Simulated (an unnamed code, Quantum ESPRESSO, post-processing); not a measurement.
# Be(0001), 4 layers against a metal electrode, part 3 of 6

How does the Fermi level of Be(0001), 4 layers move as charge is added against a counter-electrode?

Quantum ESPRESSO 7.5; plane-wave DFT, PBEsol, GBRV ultrasoft pseudopotentials; geometry by the unnamed code with PAW datasets.

So far. Step 3 (Self-consistent run: charge -0.0136 e): Gauss's law asks for a slope of 180.95 q/A = -0.542 eV/Å in the gap; the run gives -0.541. Step 4 (SCF with pw.x: charge -0.0068 e): The electrode's potential over the Fermi level goes from 3.502 to 4.443 eV, the far face's from 5.421 to 5.422 eV.

### 5. Ground state

q2.in

```
&control
  prefix = 'q2'
  outdir = './out'
  pseudo_dir = './pseudo'
  calculation = 'scf'
  tprnfor = .true.
/
&system
  ibrav = 0
  nat = 4
  ntyp = 1
  ecutwfc = 40
  ecutrho = 200
  occupations = 'smearing'
  smearing = 'mv'
  degauss = 0.02
  assume_isolated = 'esm'
  esm_bc = 'bc3'
  tot_charge = 0.0
/
&electrons
  conv_thr = 1e-08
  mixing_beta = 0.4
  electron_maxstep = 120
  mixing_mode = 'local-TF'
  startingpot = 'file'
/
ATOMIC_SPECIES
  Be  9.0122  be_pbesol_v1.4.uspp.F.UPF
CELL_PARAMETERS angstrom
  2.29000000001942 0.00000000000000 0.00000000000000
  1.14500000000971 1.98319817468318 0.00000000000000
  0.00000000000000 0.00000000000000 20.38264500000000
ATOMIC_POSITIONS crystal
  Be  0.666666666667 0.666666666667 -0.010216022798
  Be  0.000000000000 0.000000000000 0.077810580202
  Be  0.666666666667 0.666666666667 0.165800000394
  Be  -0.000000000000 0.000000000000 0.255522753107
K_POINTS automatic
  12 12 1 0 0 0
```

Command:

```
$ cp -r out/q1.save out/q2.save
$ OMP_NUM_THREADS=1 mpirun -n 2 pw.x -nk 2 -in q2.in > q2.out
```

Output:

```text
[banner, memory and clock lines left out]
Program PWSCF v.7.5 starts
[...]
Message from routine setup:
[...]
number of electrons       =        16.00
     number of Kohn-Sham states=           12
     kinetic-energy cutoff     =      40.0000  Ry
     charge density cutoff     =     200.0000  Ry
[...]
number of k points=    19  Marzari-Vanderbilt smearing, width (Ry)=  0.0200
[...]
Dense  grid:    29861 G-vectors     FFT dimensions: (  20,  20, 180)
[...]
The initial density is read from file :
[...]
negative rho (up, down):  4.096E-05 0.000E+00
     Starting wfcs are   20 randomized atomic wfcs
[...]
negative rho (up, down):  1.721E-04 0.000E+00
[...]
estimated scf accuracy    <       0.10168441 Ry
[...]
negative rho (up, down):  4.572E-04 0.000E+00
[...]
estimated scf accuracy    <       0.03193376 Ry
[...]
negative rho (up, down):  4.618E-04 0.000E+00
[...]
estimated scf accuracy    <       0.00428329 Ry
[...]
negative rho (up, down):  4.602E-04 0.000E+00
[...]
estimated scf accuracy    <       0.00470296 Ry
[...]
negative rho (up, down):  4.344E-04 0.000E+00
[...]
estimated scf accuracy    <       0.00504989 Ry
[...]
negative rho (up, down):  3.411E-04 0.000E+00
[...]
estimated scf accuracy    <       0.00142640 Ry
[...]
negative rho (up, down):  2.734E-04 0.000E+00
[...]
estimated scf accuracy    <       0.00170020 Ry
[...]
negative rho (up, down):  2.372E-04 0.000E+00
[...]
estimated scf accuracy    <       0.00119542 Ry
[...]
negative rho (up, down):  4.008E-05 0.000E+00
[...]
estimated scf accuracy    <       0.00114751 Ry
[...]
negative rho (up, down):  1.193E-05 0.000E+00
[...]
estimated scf accuracy    <       0.00047793 Ry
[...]
negative rho (up, down):  1.863E-06 0.000E+00
[...]
estimated scf accuracy    <       0.00031063 Ry
[...]
negative rho (up, down):  8.651E-05 0.000E+00
[...]
estimated scf accuracy    <       0.00020726 Ry
[...]
negative rho (up, down):  1.752E-05 0.000E+00
[...]
estimated scf accuracy    <       0.00003376 Ry
[...]
negative rho (up, down):  9.988E-06 0.000E+00
[...]
estimated scf accuracy    <       0.00001105 Ry
[...]
negative rho (up, down):  1.139E-05 0.000E+00
[...]
estimated scf accuracy    <       0.00001195 Ry
[...]
negative rho (up, down):  1.251E-05 0.000E+00
[...]
estimated scf accuracy    <       0.00000171 Ry
[...]
negative rho (up, down):  1.403E-05 0.000E+00
[...]
estimated scf accuracy    <       0.00000242 Ry
[...]
negative rho (up, down):  1.409E-05 0.000E+00
[...]
estimated scf accuracy    <       0.00000209 Ry
[...]
negative rho (up, down):  3.266E-05 0.000E+00
[...]
estimated scf accuracy    <       0.00000033 Ry
[...]
negative rho (up, down):  4.423E-05 0.000E+00
[...]
estimated scf accuracy    <       0.00000016 Ry
[...]
negative rho (up, down):  4.771E-05 0.000E+00
[...]
estimated scf accuracy    <       0.00000005 Ry
[...]
negative rho (up, down):  4.913E-05 0.000E+00
[...]
estimated scf accuracy    <       0.00000001 Ry
[...]
negative rho (up, down):  4.215E-05 0.000E+00
[...]
the Fermi energy is    -5.3961 ev
!    total energy              =    -112.31067004 Ry
     estimated scf accuracy    <          4.0E-09 Ry
     smearing contrib. (-TS)   =      -0.00082381 Ry
     internal energy E=F+TS    =    -112.30984623 Ry
[...]
one-electron contribution =   -4946.56048417 Ry
     hartree contribution      =    2452.86511373 Ry
     xc contribution           =     -19.66316381 Ry
     ewald contribution        =    2401.04868802 Ry
     convergence has been achieved in  23 iterations
[...]
Total force =     0.005456     Total SCF correction =     0.000101
[...]
```

This step gave:

| Property | Result |
| --- | --- |
| Fermi energy | -5.396 eV |
| vacuum line at the lower end of the cell, over the Fermi level | 5.415 eV |
| slope of the potential above | 0.001024 eV/Å |
| vacuum line at the upper end of the cell, over the Fermi level | 5.396 eV |

The run needed 23 iterations to bring the estimated error under 1e-08 Ry.

The electrode's potential over the Fermi level goes from 4.443 to 5.396 eV, the far face's from 5.422 to 5.415 eV.

### 6. SCF with pw.x: charge 0.0068 e

q3.in, as its differences from the input of step 5:

```diff
@@ -1,3 +1,3 @@
 &control
-  prefix = 'q2'
+  prefix = 'q3'
   outdir = './out'
@@ -18,3 +18,3 @@
   esm_bc = 'bc3'
-  tot_charge = 0.0
+  tot_charge = 0.0068
 /
```

Command:

```
$ cp -r out/q2.save out/q3.save
$ OMP_NUM_THREADS=1 mpirun -n 2 pw.x -nk 2 -in q3.in > q3.out
```

Output:

```text
[banner, memory and clock lines left out]
Program PWSCF v.7.5 starts
[...]
Message from routine setup:
[...]
number of electrons       =        15.99
     number of Kohn-Sham states=           12
     kinetic-energy cutoff     =      40.0000  Ry
     charge density cutoff     =     200.0000  Ry
[...]
number of k points=    19  Marzari-Vanderbilt smearing, width (Ry)=  0.0200
[...]
Dense  grid:    29861 G-vectors     FFT dimensions: (  20,  20, 180)
[...]
The initial density is read from file :
[...]
negative rho (up, down):  4.213E-05 0.000E+00
     Starting wfcs are   20 randomized atomic wfcs
[...]
negative rho (up, down):  1.733E-04 0.000E+00
[...]
estimated scf accuracy    <       0.10266381 Ry
[...]
negative rho (up, down):  4.633E-04 0.000E+00
[...]
estimated scf accuracy    <       0.03240573 Ry
[...]
negative rho (up, down):  4.683E-04 0.000E+00
[...]
estimated scf accuracy    <       0.00440385 Ry
[...]
negative rho (up, down):  4.525E-04 0.000E+00
[...]
estimated scf accuracy    <       0.00474328 Ry
[...]
negative rho (up, down):  2.058E-04 0.000E+00
[...]
estimated scf accuracy    <       0.00526159 Ry
[...]
negative rho (up, down):  1.351E-04 0.000E+00
[...]
estimated scf accuracy    <       0.00097827 Ry
[...]
negative rho (up, down):  1.029E-04 0.000E+00
[...]
estimated scf accuracy    <       0.00091118 Ry
[...]
negative rho (up, down):  1.062E-04 0.000E+00
[...]
estimated scf accuracy    <       0.00055505 Ry
[...]
negative rho (up, down):  1.167E-04 0.000E+00
[...]
estimated scf accuracy    <       0.00057965 Ry
[...]
negative rho (up, down):  4.269E-05 0.000E+00
[...]
estimated scf accuracy    <       0.00059641 Ry
[...]
negative rho (up, down):  1.670E-05 0.000E+00
[...]
estimated scf accuracy    <       0.00067715 Ry
[...]
negative rho (up, down):  1.467E-07 0.000E+00
[...]
estimated scf accuracy    <       0.00062794 Ry
[...]
negative rho (up, down):  2.335E-07 0.000E+00
[...]
estimated scf accuracy    <       0.00012489 Ry
[...]
negative rho (up, down):  3.677E-06 0.000E+00
[...]
estimated scf accuracy    <       0.00003815 Ry
[...]
negative rho (up, down):  2.156E-05 0.000E+00
[...]
estimated scf accuracy    <       0.00012042 Ry
[...]
negative rho (up, down):  3.409E-06 0.000E+00
[...]
estimated scf accuracy    <       0.00025466 Ry
[...]
negative rho (up, down):  1.363E-06 0.000E+00
[...]
estimated scf accuracy    <       0.00003687 Ry
[...]
negative rho (up, down):  1.917E-06 0.000E+00
[...]
estimated scf accuracy    <       0.00000621 Ry
[...]
negative rho (up, down):  2.706E-06 0.000E+00
[...]
estimated scf accuracy    <       0.00000166 Ry
[...]
negative rho (up, down):  1.216E-05 0.000E+00
[...]
estimated scf accuracy    <       0.00000237 Ry
[...]
negative rho (up, down):  3.360E-05 0.000E+00
[...]
estimated scf accuracy    <       0.00000146 Ry
[...]
negative rho (up, down):  2.764E-05 0.000E+00
[...]
estimated scf accuracy    <       0.00000025 Ry
[...]
negative rho (up, down):  2.567E-05 0.000E+00
[...]
estimated scf accuracy    <       0.00000023 Ry
[...]
negative rho (up, down):  2.729E-05 0.000E+00
[...]
estimated scf accuracy    <       0.00000022 Ry
[...]
negative rho (up, down):  3.652E-05 0.000E+00
[...]
estimated scf accuracy    <       0.00000012 Ry
[...]
negative rho (up, down):  3.752E-05 0.000E+00
[...]
estimated scf accuracy    <       0.00000007 Ry
[...]
negative rho (up, down):  3.531E-05 0.000E+00
[...]
estimated scf accuracy    <       0.00000006 Ry
[...]
negative rho (up, down):  3.940E-05 0.000E+00
[...]
estimated scf accuracy    <       0.00000004 Ry
[...]
negative rho (up, down):  3.984E-05 0.000E+00
[...]
estimated scf accuracy    <       0.00000007 Ry
[...]
negative rho (up, down):  4.060E-05 0.000E+00
[...]
estimated scf accuracy    <       0.00000004 Ry
[...]
negative rho (up, down):  4.231E-05 0.000E+00
[...]
estimated scf accuracy    <       0.00000002 Ry
[...]
negative rho (up, down):  4.327E-05 0.000E+00
[...]
the Fermi energy is    -6.3586 ev
!    total energy              =    -112.30769881 Ry
     estimated scf accuracy    <          1.4E-09 Ry
     smearing contrib. (-TS)   =      -0.00086733 Ry
     internal energy E=F+TS    =    -112.30683148 Ry
[...]
one-electron contribution =   -4945.42784705 Ry
     hartree contribution      =    2451.73252763 Ry
     xc contribution           =     -19.66020007 Ry
     ewald contribution        =    2401.04868802 Ry
     convergence has been achieved in  32 iterations
[...]
Total force =     0.005402     Total SCF correction =     0.000065
[...]
```

Read from the output:

| Item | Value |
| --- | --- |
| Fermi energy | -6.359 eV |
| vacuum line at the lower end of the cell, over the Fermi level | 5.409 eV |
| slope of the potential above | 0.2722 eV/Å |
| vacuum line at the upper end of the cell, over the Fermi level | 6.359 eV |

The electrode's potential over the Fermi level goes from 5.396 to 6.359 eV, the far face's from 5.415 to 5.409 eV.

### 7. SCF with pw.x: charge 0.0136 e

q4.in, as its differences from the input of step 6:

```diff
@@ -1,3 +1,3 @@
 &control
-  prefix = 'q3'
+  prefix = 'q4'
   outdir = './out'
@@ -18,3 +18,3 @@
   esm_bc = 'bc3'
-  tot_charge = 0.0068
+  tot_charge = 0.0136
 /
```

Command:

```
$ cp -r out/q3.save out/q4.save
$ OMP_NUM_THREADS=1 mpirun -n 2 pw.x -nk 2 -in q4.in > q4.out
```

Output:

```text
[banner, memory and clock lines left out]
Program PWSCF v.7.5 starts
[...]
Message from routine setup:
[...]
number of electrons       =        15.99
     number of Kohn-Sham states=           12
     kinetic-energy cutoff     =      40.0000  Ry
     charge density cutoff     =     200.0000  Ry
[...]
number of k points=    19  Marzari-Vanderbilt smearing, width (Ry)=  0.0200
[...]
Dense  grid:    29861 G-vectors     FFT dimensions: (  20,  20, 180)
[...]
The initial density is read from file :
[...]
negative rho (up, down):  4.325E-05 0.000E+00
     Starting wfcs are   20 randomized atomic wfcs
[...]
negative rho (up, down):  1.743E-04 0.000E+00
[...]
estimated scf accuracy    <       0.10307599 Ry
[...]
negative rho (up, down):  4.622E-04 0.000E+00
[...]
estimated scf accuracy    <       0.03259179 Ry
[...]
negative rho (up, down):  4.668E-04 0.000E+00
[...]
estimated scf accuracy    <       0.00458042 Ry
[...]
negative rho (up, down):  4.779E-04 0.000E+00
[...]
estimated scf accuracy    <       0.00462242 Ry
[...]
negative rho (up, down):  3.156E-04 0.000E+00
[...]
estimated scf accuracy    <       0.00427136 Ry
[...]
negative rho (up, down):  3.200E-04 0.000E+00
[...]
estimated scf accuracy    <       0.00531477 Ry
[...]
negative rho (up, down):  7.448E-05 0.000E+00
[...]
estimated scf accuracy    <       0.00174757 Ry
[...]
negative rho (up, down):  6.234E-05 0.000E+00
[...]
estimated scf accuracy    <       0.00086821 Ry
[...]
negative rho (up, down):  9.619E-05 0.000E+00
[...]
estimated scf accuracy    <       0.00094021 Ry
[...]
negative rho (up, down):  2.389E-05 0.000E+00
[...]
estimated scf accuracy    <       0.00112823 Ry
[...]
negative rho (up, down):  3.147E-06 0.000E+00
[...]
estimated scf accuracy    <       0.00003881 Ry
[...]
negative rho (up, down):  2.717E-07 0.000E+00
[...]
estimated scf accuracy    <       0.00013188 Ry
[...]
negative rho (up, down):  4.769E-06 0.000E+00
[...]
estimated scf accuracy    <       0.00040734 Ry
[...]
negative rho (up, down):  1.639E-06 0.000E+00
[...]
estimated scf accuracy    <       0.00033056 Ry
[...]
negative rho (up, down):  4.499E-05 0.000E+00
[...]
estimated scf accuracy    <       0.00026064 Ry
[...]
negative rho (up, down):  3.047E-05 0.000E+00
[...]
estimated scf accuracy    <       0.00002069 Ry
[...]
negative rho (up, down):  1.523E-05 0.000E+00
[...]
estimated scf accuracy    <       0.00000923 Ry
[...]
negative rho (up, down):  7.698E-06 0.000E+00
[...]
estimated scf accuracy    <       0.00000310 Ry
[...]
negative rho (up, down):  6.456E-06 0.000E+00
[...]
estimated scf accuracy    <       0.00000225 Ry
[...]
negative rho (up, down):  2.167E-05 0.000E+00
[...]
estimated scf accuracy    <       0.00000528 Ry
[...]
negative rho (up, down):  2.941E-05 0.000E+00
[...]
estimated scf accuracy    <       0.00000007 Ry
[...]
negative rho (up, down):  3.707E-05 0.000E+00
[...]
estimated scf accuracy    <       0.00000005 Ry
[...]
negative rho (up, down):  4.552E-05 0.000E+00
[...]
estimated scf accuracy    <       0.00000085 Ry
[...]
negative rho (up, down):  4.632E-05 0.000E+00
[...]
estimated scf accuracy    <       0.00000012 Ry
[...]
negative rho (up, down):  4.441E-05 0.000E+00
[...]
the Fermi energy is    -7.3297 ev
!    total energy              =    -112.30425483 Ry
     estimated scf accuracy    <          3.7E-09 Ry
     smearing contrib. (-TS)   =      -0.00091429 Ry
     internal energy E=F+TS    =    -112.30334054 Ry
[...]
one-electron contribution =   -4944.28503429 Ry
     hartree contribution      =    2450.59018802 Ry
     xc contribution           =     -19.65718229 Ry
     ewald contribution        =    2401.04868802 Ry
     convergence has been achieved in  25 iterations
[...]
Total force =     0.005347     Total SCF correction =     0.000093
[...]
```

Read from the output:

```
Fermi energy                                                   : -7.330 eV
vacuum line at the lower end of the cell, over the Fermi level : 5.405 eV
slope of the potential above                                   : 0.5434 eV/Å
vacuum line at the upper end of the cell, over the Fermi level : 7.330 eV
```

The electrode's potential over the Fermi level goes from 6.359 to 7.330 eV, the far face's from 5.409 to 5.405 eV.

### 8. Ground state: charge 0.0272 e

q5.in, as its differences from the input of step 7:

```diff
@@ -1,3 +1,3 @@
 &control
-  prefix = 'q4'
+  prefix = 'q5'
   outdir = './out'
@@ -18,3 +18,3 @@
   esm_bc = 'bc3'
-  tot_charge = 0.0136
+  tot_charge = 0.0272
 /
```

Command:

```
$ cp -r out/q4.save out/q5.save
$ OMP_NUM_THREADS=1 mpirun -n 2 pw.x -nk 2 -in q5.in > q5.out
```

Output:

```text
[banner, memory and clock lines left out]
Program PWSCF v.7.5 starts
[...]
Message from routine setup:
[...]
number of electrons       =        15.97
     number of Kohn-Sham states=           12
     kinetic-energy cutoff     =      40.0000  Ry
     charge density cutoff     =     200.0000  Ry
[...]
number of k points=    19  Marzari-Vanderbilt smearing, width (Ry)=  0.0200
[...]
Dense  grid:    29861 G-vectors     FFT dimensions: (  20,  20, 180)
[...]
The initial density is read from file :
[...]
negative rho (up, down):  4.437E-05 0.000E+00
     Starting wfcs are   20 randomized atomic wfcs
[...]
negative rho (up, down):  4.275E-04 0.000E+00
[...]
estimated scf accuracy    <       0.34152014 Ry
[...]
negative rho (up, down):  1.249E-03 0.000E+00
[...]
estimated scf accuracy    <       0.12446526 Ry
[...]
negative rho (up, down):  1.129E-03 0.000E+00
[...]
estimated scf accuracy    <       0.01691129 Ry
[...]
negative rho (up, down):  3.659E-04 0.000E+00
[...]
estimated scf accuracy    <       0.00907132 Ry
[...]
negative rho (up, down):  5.370E-05 0.000E+00
[...]
estimated scf accuracy    <       0.00029655 Ry
[...]
negative rho (up, down):  3.662E-07 0.000E+00
[...]
estimated scf accuracy    <       0.00017533 Ry
[...]
negative rho (up, down):  4.856E-05 0.000E+00
[...]
estimated scf accuracy    <       0.00209595 Ry
[...]
negative rho (up, down):  7.586E-07 0.000E+00
[...]
estimated scf accuracy    <       0.00049903 Ry
[...]
negative rho (up, down):  3.833E-06 0.000E+00
[...]
estimated scf accuracy    <       0.00007225 Ry
[...]
negative rho (up, down):  7.621E-05 0.000E+00
[...]
estimated scf accuracy    <       0.00001743 Ry
[...]
negative rho (up, down):  4.732E-05 0.000E+00
[...]
estimated scf accuracy    <       0.00000229 Ry
[...]
negative rho (up, down):  2.383E-05 0.000E+00
[...]
estimated scf accuracy    <       0.00000551 Ry
[...]
negative rho (up, down):  5.780E-05 0.000E+00
[...]
estimated scf accuracy    <       0.00000721 Ry
[...]
negative rho (up, down):  6.474E-05 0.000E+00
[...]
estimated scf accuracy    <       0.00000140 Ry
[...]
negative rho (up, down):  6.231E-05 0.000E+00
[...]
estimated scf accuracy    <       0.00000004 Ry
[...]
negative rho (up, down):  5.069E-05 0.000E+00
[...]
estimated scf accuracy    <       0.00000006 Ry
[...]
negative rho (up, down):  4.655E-05 0.000E+00
[...]
the Fermi energy is    -9.2940 ev
!    total energy              =    -112.29592083 Ry
     estimated scf accuracy    <          5.9E-09 Ry
     smearing contrib. (-TS)   =      -0.00101327 Ry
     internal energy E=F+TS    =    -112.29490756 Ry
[...]
one-electron contribution =   -4941.97069188 Ry
     hartree contribution      =    2448.27818176 Ry
     xc contribution           =     -19.65108545 Ry
     ewald contribution        =    2401.04868802 Ry
     convergence has been achieved in  17 iterations
[...]
Total force =     0.005209     Total SCF correction =     0.000161
[...]
```

Read from the output:

```
Fermi energy                                                   : -9.294 eV
vacuum line at the lower end of the cell, over the Fermi level : 5.389 eV
slope of the potential above                                   : 1.086 eV/Å
vacuum line at the upper end of the cell, over the Fermi level : 9.295 eV
```

The electrode's potential over the Fermi level goes from 7.330 to 9.295 eV, the far face's from 5.405 to 5.389 eV.

Gauss's law asks for a slope of 180.95 q/A = 1.084 eV/Å in the gap; the run gives 1.086.

Each curve counts from the Fermi level of its own run.

The potential energy (potential at -0.0136 e) oscillates, so the rows of the table below give means over windows of 1.81 Å about each position, cut where the curve ends. Its maxima inside the range that stand out by 2 % of the span (Å: eV): 0.7: -1.04, 2.5: -1.14, 4.3: -0.828, 7.4: 4.85. Its minima: -0.2: -7.60, 1.6: -7.84, 3.4: -7.87, 5.2: -7.63.

The runs together. Potential energy against z; means over each step:

```tsv
z (Å)	potential at -0.0136 e (eV)	potential at -0.0068 e (eV)	potential at 0 e (eV)	potential at 0.0068 e (eV)	potential at 0.0136 e (eV)	potential at 0.0272 e (eV)
-9.29	5.42	5.42	5.41	5.41	5.41	5.39
-7.47	5.42	5.42	5.41	5.41	5.41	5.39
-5.66	5.42	5.42	5.41	5.41	5.40	5.39
-3.85	5.41	5.41	5.41	5.40	5.40	5.38
-2.04	4.63	4.63	4.63	4.62	4.62	4.60
-0.23	-4.42	-4.42	-4.42	-4.42	-4.42	-4.43
1.58	-4.92	-4.92	-4.93	-4.93	-4.93	-4.93
3.39	-4.92	-4.92	-4.92	-4.92	-4.93	-4.93
5.20	-4.47	-4.46	-4.46	-4.46	-4.46	-4.47
7.01	4.25	4.39	4.54	4.69	4.84	5.16
8.82	4.24	4.81	5.39	5.98	6.58	7.80
```

### 9. Potential against charge, and the capacitance

This step gave:

| Property | Result |
| --- | --- |
| mean capacitance (straight-line fit) | 2.484 μF/cm² |
| effective gap ε₀/C | 3.565 Å |

The electrode's potential less the Fermi level by charge of the slab:

```tsv
charge of the slab (1e13 e/cm²)	electrode's potential less the Fermi level (eV)
-2.99	3.50
-1.50	4.44
0.00	5.40
1.50	6.36
2.99	7.33
5.99	9.29
```

The differential capacitance by charge of the slab:

```tsv
charge of the slab (1e13 e/cm²)	differential capacitance (μF/cm²)
-2.25	2.55
-0.75	2.51
0.75	2.49
2.25	2.47
4.49	2.44
```

[end of part 3 of 6]

[Logs are printed without paths, hosts, clocks, repeated set-up lines and the standing remarks that a program may print on its own settings, such as how far it seeks lower states.]

[Hosts, paths, dates, database ids (printed as entryN), source tags and the programs' standing remarks are cut or masked in the printed files.]

[Maps of the electrostatic potential energy from the unnamed code leave out the sawtooth potential of an applied field or a dipole correction, so their vacuum need not be flat; planar profiles and work functions include it.]
